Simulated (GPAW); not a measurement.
# Ta/1 ML Cr on Ta(110), 2 substrate layers: which magnetic order is lowest, part 2 of 2

A self-consistent run ends on one state, which hangs on the start. Several orders of Ta/1 ML Cr on Ta(110), 2 substrate layers are started in GPAW and their energies compared.

GPAW 26.7.0; LDA; plane waves with GPAW's PAW setups, scalar-relativistic.

So far. Step 3 (Order 2, typed as antiferro q=(1/2,1/2,0) +-): It was cut off while still iterating. More time helps where the residual falls; where it has stalled, the mixing must change. Step 4 (Order 3, typed as antiferro q=(0,1/2,0) +-): It ends in the same state without moments as the first start; the 1.2e-6 meV between them is numerical noise.

## 5. Run 4 (no spin polarisation)

A run without seeds gives the energy of the state without moments.

nospin.py

```python
import json
import numpy as np
from ase import Atoms
from ase.parallel import paropen, parprint
from gpaw import GPAW

atoms = Atoms(['Ta', 'Ta', 'Cr', 'Ta'],
    cell=[[1.65128, -2.335263, 0.0],
         [1.65128, 2.335263, 0.0],
         [0.0, 0.0, 20.633005]],
    scaled_positions=[[0.0, 0.0, 0.339262],
         [0.5, 0.5, 0.452443],
         [0.0, 0.0, 0.55659],
         [0.5, 0.5, 0.660738]],
    pbc=True)
atoms.calc = GPAW(mode={'name': 'pw', 'ecut': 550},
    xc='LDA',
    kpts={'size': (6, 6, 1), 'gamma': True},
    occupations={'name': 'methfessel-paxton', 'width': 0.1},
    convergence={'density': 1e-05, 'energy': 1e-05},
    maxiter=200,
    symmetry={'tolerance': 1e-4},
    txt='nospin.txt')
e = atoms.get_potential_energy(force_consistent=True)
res = {'free_energy': e, 'energy_sigma0': atoms.get_potential_energy(), 'fermi_energy': atoms.calc.get_fermi_level()}
parprint(f'free energy: {e:.6f} eV')
atoms.calc.write('nospin.gpw')
with paropen('results.json', 'w') as f:
    json.dump(res, f)
```

The run is started by

```sh
> OMP_NUM_THREADS=1 mpirun -n 2 gpaw python nospin.py > nospin.log
```

Numbers of over 12 decimals in the logs are rounded to 6 here.

The program printed:

```text
free energy: -39.755616 eV

--- nospin.txt ---
Input parameters:
  mode=PW(ecut=550),
  convergence={'density': 1e-05, 'energy': 1e-05},
  kpts=MonkhorstPack(size=(6, 6, 1), gamma=True),
  maxiter=200,
  occupations=Occupations(name='methfessel-paxton', width=0.1),
  symmetry=Symmetry(tolerance=0.0001),
  xc=XC(name='LDA')

Diagonalizing LCAO Hamiltonian
Converting LCAO to pw mode

           Ta

       Cr

[...]
|          0 |       -65.545 |     2.000 |
|        ... |               |           |
|         14 |        -2.929 |     2.000 |
|         15 |        -1.650 |     2.000 |
|         16 |         0.463 |     2.000 |
|         17 |         0.891 |     2.000 |
[...]
|         27 |         3.495 |     0.000 |
|         28 |         4.013 |     0.000 |
|         29 |         5.126 |     0.000 |
|         30 |         5.313 |     0.000 |

No gap
No difference between direct/indirect transitions

[key lines of the parts left out:]
Free energy:     -39.755616
Converged in 26 steps
dipole moment: (-20.077937, 0.000000, 0.008551)  # |e|*Ang
Fermi level: 1.955
```

Run time: 62 s. Hardware: 2 MPI ranks of Arm Neoverse N1, shared host; peak memory 0.46 GiB.

Numbers from this step:

| Property | Result |
| --- | --- |
| final state | non-magnetic (no spin polarisation) |

It ends in the same state without moments as the first start; the 9.3e-6 meV between them is numerical noise.

## 6. An attempt with other settings

An input with a fault is tried, to see how the program answers.

run.py

```python
import json
import numpy as np
from ase import Atoms
from ase.parallel import paropen, parprint
from gpaw import GPAW

atoms = Atoms(['Ta', 'Ta', 'Cr', 'Ta'],
    cell=[[1.65128, -2.335263, 0.0],
         [1.65128, 2.335263, 0.0],
         [0.0, 0.0, 20.633005]],
    scaled_positions=[[0.0, 0.0, 0.339262],
         [0.5, 0.5, 0.452443],
         [0.0, 0.0, 0.55659],
         [0.5, 0.5, 0.660738]],
    pbc=True,
    magmoms=[0.0, 0.0, 2.5, 0.0])
atoms.calc = GPAW(mode={'name': 'pw', 'ecut': 550},
    xc='LDA',
    kpts={'size': (6, 6, 1), 'gamma': True},
    occupations={'name': 'methfessel-paxton', 'width': 0.1},
    convergence={'density': 1e-05, 'energy': 1e-05},
    maxiter=100,
    mixer={'name': 'pulay', 'beta': 1.0, 'nmaxold': 1, 'weight': 1},
    symmetry={'tolerance': 1e-4},
    txt='run.txt')
e = atoms.get_potential_energy(force_consistent=True)
res = {'free_energy': e, 'energy_sigma0': atoms.get_potential_energy(), 'fermi_energy': atoms.calc.get_fermi_level()}
res['moments'] = atoms.get_magnetic_moments().tolist()
res['total'] = atoms.get_magnetic_moment()
parprint('site moments (muB):', np.round(res['moments'], 3))
parprint(f"total moment: {res['total']:.3f} muB")
parprint(f'free energy: {e:.6f} eV')
atoms.calc.write('run.gpw')
with paropen('results.json', 'w') as f:
    json.dump(res, f)
```

The run is started by

```sh
> OMP_NUM_THREADS=1 mpirun -n 2 gpaw python run.py > run.log
```

The program printed:

```text
Input parameters:
  mode=PW(ecut=550),
  convergence={'density': 1e-05, 'energy': 1e-05},
  kpts=MonkhorstPack(size=(6, 6, 1), gamma=True),
  maxiter=100,
  mixer=Pulay(name='pulay', nmaxold=1, beta=1.0, weight=1, sigma=0.015, g_ss=None),
  occupations=Occupations(name='methfessel-paxton', width=0.1),
  symmetry=Symmetry(tolerance=0.0001),
  xc=XC(name='LDA')

Diagonalizing LCAO Hamiltonian
Converting LCAO to pw mode

           Ta

       Cr

           Ta

       Ta

Atoms  # Å, Bohr magnetons
|   | symbol |        x |        y |         z |    initial magnetic moments |
|---|--------|----------|----------|-----------|-----------------------------|
| 0 |     Ta | 0.000000 | 0.000000 |  6.999995 | ( 0.0000,  0.0000,  0.0000) |
| 1 |     Ta | 1.651280 | 0.000000 |  9.335259 | ( 0.0000,  0.0000,  0.0000) |
| 2 |     Cr | 0.000000 | 0.000000 | 11.484124 | ( 0.0000,  0.0000,  2.5000) |
| 3 |     Ta | 1.651280 | 0.000000 | 13.633010 | ( 0.0000,  0.0000,  0.0000) |

Number of symmetries: 4

BZ-sampling:
  Number of BZ points: 36
  Number of IBZ points: 13

  Monkhorst-Pack size: [6, 6, 1]
  Monkhorst-Pack shift: [0.083333, 0.083333, 0.0]

Plane wave coefficients: 4721
Cutoff: 550.0 eV

Spin-components: 2 (collinear spins)
Bands:           33
Projectors:      24
Spin-degeneracy: 1
Datatype:        complex128

Parallelization:
  kpt:    2
  domain: 1
  band:   1

Density:
  Valence electrons: 45.0
  Components: 2
  Grid points: [ 16  16 112]
  Charge: 0.0  # |e|

Potential:
  Grid points: [ 16  16 112]

[... setups left out ...]
Reference energy: -1300293.642107  # eV

convergence criteria:
- Maximum integral of absolute [dens]ity change: 1e-05 electrons / valence electron
- Maximum [total energy] change in last 3 cyles: 1e-05 eV / valence electron
- Maximum integral of absolute [eigenst]ate change: 4e-08 eV^2 / valence electron
maximum number of iterations: 100

SCF iterations
|iter     |      energy | eigst |  dens |  magmom |
|---------|-------------|-------|-------|---------|
|iter:   1|       0s |  -46.209654 | +0.07 |       |  +2.4894|
|iter:   2|       4s |-2163.381213 | +2.74 | -0.69 |  +0.9801|
|iter:   3|       9s |-42476.386365 | +5.17 | +0.11 |  -0.1095|
|iter:   4|      13s |-42495.539706 | +5.40 | +0.27 |  -0.3889|
|iter:   5|      17s |-32717.982450 | +5.39 | +0.28 |  -0.3333|
|iter:   6|      22s |-42497.714532 | +5.59 | +0.28 |  +0.3879|
[...]
[... 33 iterations left out ...]
[...]
|iter:  50|     215s |-39867.937496 | +5.50 | +0.27 |  +0.0000|
|iter:  51|     219s |-36100.724832 | +5.47 | +0.27 |  +0.0043|
|iter:  52|     224s |-40751.550081 | +5.48 | +0.28 |  +0.1111|
|iter:  53|     228s |-36553.861826 | +5.48 | +0.28 |  -0.2817|
```

Wall time 4 min (2 MPI ranks); peak memory 0.48 GiB.

The run was cut off at its time limit.

The fault put into the input: mixing far too strong.

Taking so much of each cycle's output makes the cycles overshoot; a small step or a mixer with history is the cure.

## 7. Energies of the orders

These are free energies at a smearing of 0.1 eV, so its entropy term is in the differences. They are divided by the number of seeded atoms, so that cells of unlike size compare. Wavevectors q in the names are fractions of the reciprocal vectors of the first run's cell.

Orders:

```
                   start   final state  typed order kept  energy over the lowest (meV a seeded atom)  largest site moment (μB)  net moment (μB a primitive cell)  mesh matched  CPU time (s)
                 ferro +  non-magnetic                no                                           0                   2.15e-4                           5.28e-4           yes         296.6
antiferro q=(0,1/2,0) +-  non-magnetic                no                                           0                   1.79e-4                                 0           yes          1193
    no spin polarisation  non-magnetic                 -                                           0                         0                                 0           yes         123.2
```

## 8. What came out

| Property | Result |
| --- | --- |
| lowest state found | non-magnetic (typed ferro +) |
| largest site moment | 2.1e-4 μB |

The lowest state carries no moment above 0.15 μB, and no start kept one. 1 start gave no converged result and is missing from the ranking; where cut off, the energy had nearly settled, -0.3 meV a seeded atom from the lowest, so the ranking at the top is open. Only 4 starts are shown; other collinear patterns, canted and longer-period orders are not. The smearing is not Fermi–Dirac, so its width is no temperature.

[Logs and program files are shortened in this print: banners, set-up blocks, solver, clock and traceback lines can be left out without a mark of their own.]

[Logs are printed without paths, hosts, clocks, repeated set-up lines and the standing remarks that a program may print on its own settings, such as how far it seeks lower states.]

[Hosts, paths, dates, database ids (printed as entryN), source tags and the programs' standing remarks are cut or masked in the printed files.]

[Where a cell is said to come from a database of computed structures, the database is the Materials Project.]
